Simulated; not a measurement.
Computed results, one entry a study.

## TiC (model cell, started as layered BN type): the cell at rest

Symmetry: P6_3/mmc, No. 194, hexagonal system. Conventional cell: a = 3.615 Å, b = 3.615 Å, c = 4.287 Å, α = 90.00°, β = 90.00°, γ = 120.00°. Nearest to Ti lie 5 C at 2.09 to 2.14 Å. C has 5 Ti at 2.09 to 2.14 Å nearest. Farther neighbours are not listed.

```yaml
method: DFT PBE, scalar-relativistic, plane waves, PAW
program: unnamed code
settings_of_one_run: cutoff 420 eV, 15×15×12 k-mesh, Methfessel-Paxton occupations, smearing width 0.2 eV
cost: 4 runs, 12 s in all on 4 threads of Intel Xeon 6975P-C (Granite Rapids), shared host (the runs of this entry)
notes: The structure was built from a prototype and need not be the compound’s stable phase. The starting cell was built on a prototype and not taken from a measurement, so the phase need not exist.
space_group_after_relaxation_within_0p01_a: P6_3/mmc
lattice_constant_a: 3.615 Å
lattice_constant_b: 3.615 Å
lattice_constant_c: 4.287 Å
volume_per_atom: 12.1 Å³
```

The forces vanish by symmetry and the pressure is -0.003 GPa, within the tolerances set. The cell now holds 12.13 Å³/atom. The relaxation keeps the symmetry of its start, so it says nothing on stability against lower symmetry.

[Logs are printed without paths, hosts, clocks, repeated set-up lines and the standing remarks that a program may print on its own settings, such as how far it seeks lower states.]

[Hosts, paths, dates, database ids (printed as entryN), source tags and the programs' standing remarks are cut or masked in the printed files.]
